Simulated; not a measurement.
# Pd(111) / 1 layer Pt(111) / Pd(111): conductance against the plane-wave cutoff, part 2 of 2

A convergence study of Pd(111) / 1 layer Pt(111) / Pd(111) over the plane-wave cutoff.

unnamed code; plane-wave DFT, PBE, PAW files; ballistic transport by layer matching (Landauer), zero bias.

So far: The starting structure; Rung 1; Rung 2; Rung 3; Rung 4; Rung 5.

### 7. Rung 6

This rung of a ladder sets the plane-wave cutoff to 420 eV.

Contents of input.yaml:

```yaml
crystal:
  lattice:
    - [2.7505039575, 0.0, 0.0]
    - [-1.3752519787, 2.3820063004, 0.0]
    - [0.0, 0.0, 20.2678765369]
  atoms:
    - { symbol: Pd, position: [0.0, 0.0, 0.0554023771] }
    - { symbol: Pd, position: [0.3333333333, 0.6666666667, 0.1662071312] }
    - { symbol: Pd, position: [0.6666666667, 0.3333333333, 0.2770118854] }
    - { symbol: Pd, position: [0.0, 0.0, 0.3878166396] }
    - { symbol: Pt, position: [0.3333333333, 0.6666666667, 0.5] }
    - { symbol: Pd, position: [0.6666666667, 0.3333333333, 0.6121833604] }
    - { symbol: Pd, position: [0.0, 0.0, 0.7229881146] }
    - { symbol: Pd, position: [0.3333333333, 0.6666666667, 0.8337928688] }
    - { symbol: Pd, position: [0.6666666667, 0.3333333333, 0.9445976229] }
kpoints:
  mp_grid: { grid: [13, 13, 2] }
hamiltonian:
  xc: pbe
scf:
  occupations: { method: fermi_dirac, width: 0.1 }
output:
  transmission:
    leads: [[0, 1]]
    kmesh: [20, 20]
    e_range: [-0.27, 0.27]
    de: 0.036
basis:
  ecutwfc: 420
```

The run is started by

```
> dft run input.yaml --threads 4 --pin off --max-ram 8192MiB --backend cpu --events-out ev --progress --plain --runs-dir out
```

Numbers of over 12 decimals in the logs are rounded to 6 here.

Log:

```text
[...]
Crystal: 9 atoms, lattice volume = 132.789 Å³
Basis set: ecut = 420 eV, 2605 PW (Γ)
Bands: 98, of which v1, the nominal top of the filled ones, is band 81 counted from 1 (80 counted from 0)
Symmetry: 12 space group operations
[...]
k-points: 42 of 338
[...]
SCF iter   1: F=—  HF=-68306.059244 eV  |F-HF|=—  |Δ(HF+E_count)|=         —  Δρ=4.03e-3  dr2=1.11e-1  ethr=1.77e-3  ⟨swp⟩=5.3  Hψ=14358  notcnv=0  defer=156
[...]
SCF iter   8: F=-68306.059390 eV  HF=-68306.059390 eV  |F-HF|=8.12e-9  |Δ(HF+E_count)|=   1.16e-9  Δρ=1.54e-6  dr2=1.00e-8  ethr=6.17e-11  ⟨swp⟩=1.0  Hψ=8120  notcnv=0
SCF 1 converged in 8 iterations: F = -68306.059390 eV  dr2 = 1.00e-8
[...]
transmission: 150 of 1496 steps passed
transmission: 300 of 1496 steps passed
[...]
transmission: 1496 of 1496 steps passed
SCF converged after 8 iterations
Free energy (F): -68306.059390 eV
[...]
Internal energy: -68305.522240 eV  (E = F + TS)
E sigma→0 (E₀):  -68305.790815 eV
Entropy (-TS):   -0.537151 eV (-59.683 meV/atom)
Fermi energy:    20.318461 eV
[...]
--- Band table (eV; the first three rows and the last of 42) ---
  k-point 0: bands = [... 77 lower, 19.0565, 19.0797, 19.0797, 19.6235, 19.6235, 19.6698, 19.6698, 20.1758, ... 13 higher]
  k-point 1: bands = [... 77 lower, 19.2985, 19.2985, 19.3381, 19.3381, 19.4321, 19.5702, 19.9431, 19.9431, ... 13 higher]
  k-point 2: bands = [... 77 lower, 19.1111, 19.1233, 19.2812, 19.3317, 19.3722, 19.4649, 19.8968, 19.9535, ... 13 higher]
  k-point 41: bands = [... 77 lower, 20.0685, 20.1141, 20.1578, 20.3290, 24.7699, 25.1249, 25.6294, 25.6902, ... 13 higher]
--- Transmission ---
  basis      : 55 plane waves across, 34 finite elements along
  points     : 44, standing for a mesh of 20 x 20
[...]
filled         : 45.8 meV over the level at which it is neutral
    channels       : 1.292500e0 a spin
[...]
slowest decay  : 0.1750 /Å at (0.3500, 0.3000)
  junction   : crystal 0 to crystal 0, 0.70 to 18.72 Å
    transmission   : 1.099084e0 a spin
[...]
resistance     : 1.1274e-4 Ω µm² beyond half of each lead's own
```

Run time: 24 s. Hardware: 4 threads of AMD EPYC 9R14 (Zen 4), shared host; peak memory 0.84 GiB; 81 s of CPU time.

Numbers from this step:

```
free energy                                                                : -68306.0594 eV
energy at zero smearing                                                    : -68305.7908 eV
Fermi energy                                                               : 20.32 eV
cell area                                                                  : 6.552 Å²
step of the lead's potential                                               : 1 meV
ballistic conductance of the lead                                          : 1.57e15 S/m²
estimated errors of the lead's conductance                                 : 0, 5, 15.2 % (band edges, k-mesh, distance from neutral)
lead conductance per cell                                                  : 1.324 G₀
conductance of the junction                                                : 1.33e15 S/m²
junction conductance per cell                                              : 1.125 G₀
estimated errors of the junction's conductance                             : 0.8, 0.8, 4.5, 1, 17 % (energy step, band edges, k-mesh, leads' steps, distance from neutral)
area resistance that the stack adds (contact term taken off, spin by spin) : 0.1127 fΩ m²
```

Per spin. Transmission, zone mean against energy, zero at the Fermi level:

```
energy (eV)  transmission, zone mean
     -0.270                     1.77
     -0.234                     1.82
     -0.198                     1.81
     -0.162                     1.86
     -0.126                     1.74
     -0.090                     1.48
     -0.054                     1.35
     -0.018                     1.16
      0.018                     1.10
      0.054                    0.872
      0.090                    0.791
      0.126                    0.735
      0.162                    0.706
      0.198                    0.612
      0.234                    0.538
      0.270                    0.464
```

The lead's potential steps by 1 meV from period to period, small in itself. The program estimates the junction's conductance to 4.5 % from the k-mesh, 17 % from the leads' distance from neutral and 1 % from their steps.

### 8. Rung 7

This rung of a ladder sets the plane-wave cutoff to 500 eV.

Changes to input.yaml since step 7:

```diff
@@ -28,2 +28,2 @@
 basis:
-  ecutwfc: 420
+  ecutwfc: 500
```

Log:

```text
[...]
Crystal: 9 atoms, lattice volume = 132.789 Å³
Basis set: ecut = 500 eV, 3253 PW (Γ)
Bands: 98, of which v1, the nominal top of the filled ones, is band 81 counted from 1 (80 counted from 0)
Symmetry: 12 space group operations
[...]
k-points: 42 of 338
[...]
--- Transmission ---
  basis      : 61 plane waves across, 30 finite elements along
  points     : 44, standing for a mesh of 20 x 20
[...]
filled         : 45.6 meV over the level at which it is neutral
    channels       : 1.292500e0 a spin
[...]
slowest decay  : 0.1749 /Å at (0.3500, 0.3000)
  junction   : crystal 0 to crystal 0, 0.70 to 18.72 Å
    transmission   : 1.099364e0 a spin
[...]
resistance     : 1.1231e-4 Ω µm² beyond half of each lead's own
[key lines of the parts left out:]
SCF converged after 8 iterations
Free energy (F): -68306.079499 eV
Fermi energy:    20.317256 eV
```

Elapsed: 28 s, on 4 threads; peak memory 0.97 GiB.

Numbers from this step:

```
free energy                                                                : -68306.0795 eV
energy at zero smearing                                                    : -68305.8109 eV
lead conductance per cell                                                  : 1.325 G₀
junction conductance per cell                                              : 1.127 G₀
estimated errors of the junction's conductance                             : 1.1, 0.5, 4.4, 9.7, 16.9 % (energy step, band edges, k-mesh, leads' steps, distance from neutral)
area resistance that the stack adds (contact term taken off, spin by spin) : 0.1123 fΩ m²
```

Per spin. Table of transmission, zone mean by energy, zero at the Fermi level:

```
energy (eV)  transmission, zone mean
     -0.270                     1.77
     -0.234                     1.82
     -0.198                     1.81
     -0.162                     1.86
     -0.126                     1.74
     -0.090                     1.48
     -0.054                     1.35
     -0.018                     1.16
      0.018                     1.10
      0.054                    0.876
      0.090                    0.791
      0.126                    0.735
      0.162                    0.707
      0.198                    0.614
      0.234                    0.538
      0.270                    0.464
```

The conductance of the junction is 1.3e15 S/m², 0.13 % over the 1.3e15 S/m² of the last finished run, within the error estimates, leads' steps apart, of 17 and 17 %.

### 9. Rung 8

This rung of a ladder sets the plane-wave cutoff to 600 eV.

Changes to input.yaml since step 8:

```diff
@@ -28,2 +28,2 @@
 basis:
-  ecutwfc: 500
+  ecutwfc: 600
```

Log:

```text
[...]
Crystal: 9 atoms, lattice volume = 132.789 Å³
Basis set: ecut = 600 eV, 4497 PW (Γ)
Bands: 98, of which v1, the nominal top of the filled ones, is band 81 counted from 1 (80 counted from 0)
Symmetry: 12 space group operations
[...]
k-points: 42 of 338
[...]
--- Transmission ---
  basis      : 85 plane waves across, 31 finite elements along
  points     : 44, standing for a mesh of 20 x 20
[...]
filled         : 45.5 meV over the level at which it is neutral
    channels       : 1.292500e0 a spin
[...]
slowest decay  : 0.1748 /Å at (0.3500, 0.3000)
  junction   : crystal 0 to crystal 0, 0.70 to 18.72 Å
    transmission   : 1.099498e0 a spin
[...]
resistance     : 1.1224e-4 Ω µm² beyond half of each lead's own
[key lines of the parts left out:]
SCF converged after 8 iterations
Free energy (F): -68306.083576 eV
Fermi energy:    20.317014 eV
```

The job ended after 39 s (4 threads; peak memory 1.1 GiB; 2.3 min of CPU time).

Numbers from this step:

```
free energy                                                                : -68306.0836 eV
energy at zero smearing                                                    : -68305.8150 eV
estimated errors of the lead's conductance                                 : 0, 5, 15.1 % (band edges, k-mesh, distance from neutral)
lead conductance per cell                                                  : 1.326 G₀
estimated errors of the junction's conductance                             : 1, 1.6, 4.4, 1, 16.9 % (energy step, band edges, k-mesh, leads' steps, distance from neutral)
area resistance that the stack adds (contact term taken off, spin by spin) : 0.1122 fΩ m²
```

The conductance of the junction is 1.3e15 S/m², 0.038 % over the 1.3e15 S/m² of the last finished run, within the error estimates, leads' steps apart, of 17 and 17 %.

### 10. All levels side by side

Times are for 4 threads of AMD EPYC 9R14 (Zen 4), shared host. The series side by side:

```
no.  rung (eV)  conductance of the junction (S/m²)  area resistance that the stack adds (contact term taken off, spin by spin) (fΩ m²)  time  memory (GiB)
  1        420                             1.33e15                                                                              0.1127  24 s          0.84
  2        500                             1.33e15                                                                              0.1123  28 s          0.97
  3        600                             1.33e15                                                                              0.1122  39 s           1.1
```

The runs together. Transmission, zone mean against energy, zero at the Fermi level:

```
energy (eV)    420    500    600
     -0.270   1.77   1.77   1.77
     -0.234   1.82   1.82   1.82
     -0.198   1.81   1.81   1.82
     -0.162   1.86   1.86   1.87
     -0.126   1.74   1.74   1.74
     -0.090   1.48   1.48   1.48
     -0.054   1.35   1.35   1.35
     -0.018   1.16   1.16   1.16
      0.018   1.10   1.10   1.10
      0.054  0.872  0.876  0.879
      0.090  0.791  0.791  0.791
      0.126  0.735  0.735  0.735
      0.162  0.706  0.707  0.707
      0.198  0.612  0.614  0.615
      0.234  0.538  0.538  0.538
      0.270  0.464  0.464  0.464
```

### 11. Outcome

```yaml
conductance_plane_wave_cutoff_420: 1.331×10¹⁵ S/m²
conductance_plane_wave_cutoff_500: 1.333×10¹⁵ S/m²
conductance_plane_wave_cutoff_600: 1.333×10¹⁵ S/m²
```

In words: Over the ladder the conductance spans 176 %. Distance from the last rung (600, 39 s): 150: 54 % in 13 s; 200: 64 % in 20 s; 250: 46 % in 8.1 s; 300: 7.9 % in 13 s; 360: 0.30 % in 17 s; 420: 0.17 % in 24 s; 500: 0.038 % in 28 s. From 360 on, every rung lies within 2 % of the last, at 45 % of its time. That rung is coarser than advised, so other results of it aren't to be trusted. The area resistance, a difference of two terms and so more sensitive, spans 0.112 to 0.113 fΩ m² over the rungs at advised settings. The last rung is a reference, not a proven limit, and errors from the settings that all rungs share don't show in this ladder. Spin-orbit coupling is left out, which matters for Pt. Among the rungs at advised settings, the program's error estimate for the conductance, leads' steps apart, is near 17 %. Pt(111) is compressed by 0.82 % in plane to fit Pd(111).

[Logs are printed without paths, hosts, clocks, repeated set-up lines and the standing remarks that a program may print on its own settings, such as how far it seeks lower states.]

[Hosts, paths, dates, database ids (printed as entryN), source tags and the programs' standing remarks are cut or masked in the printed files.]
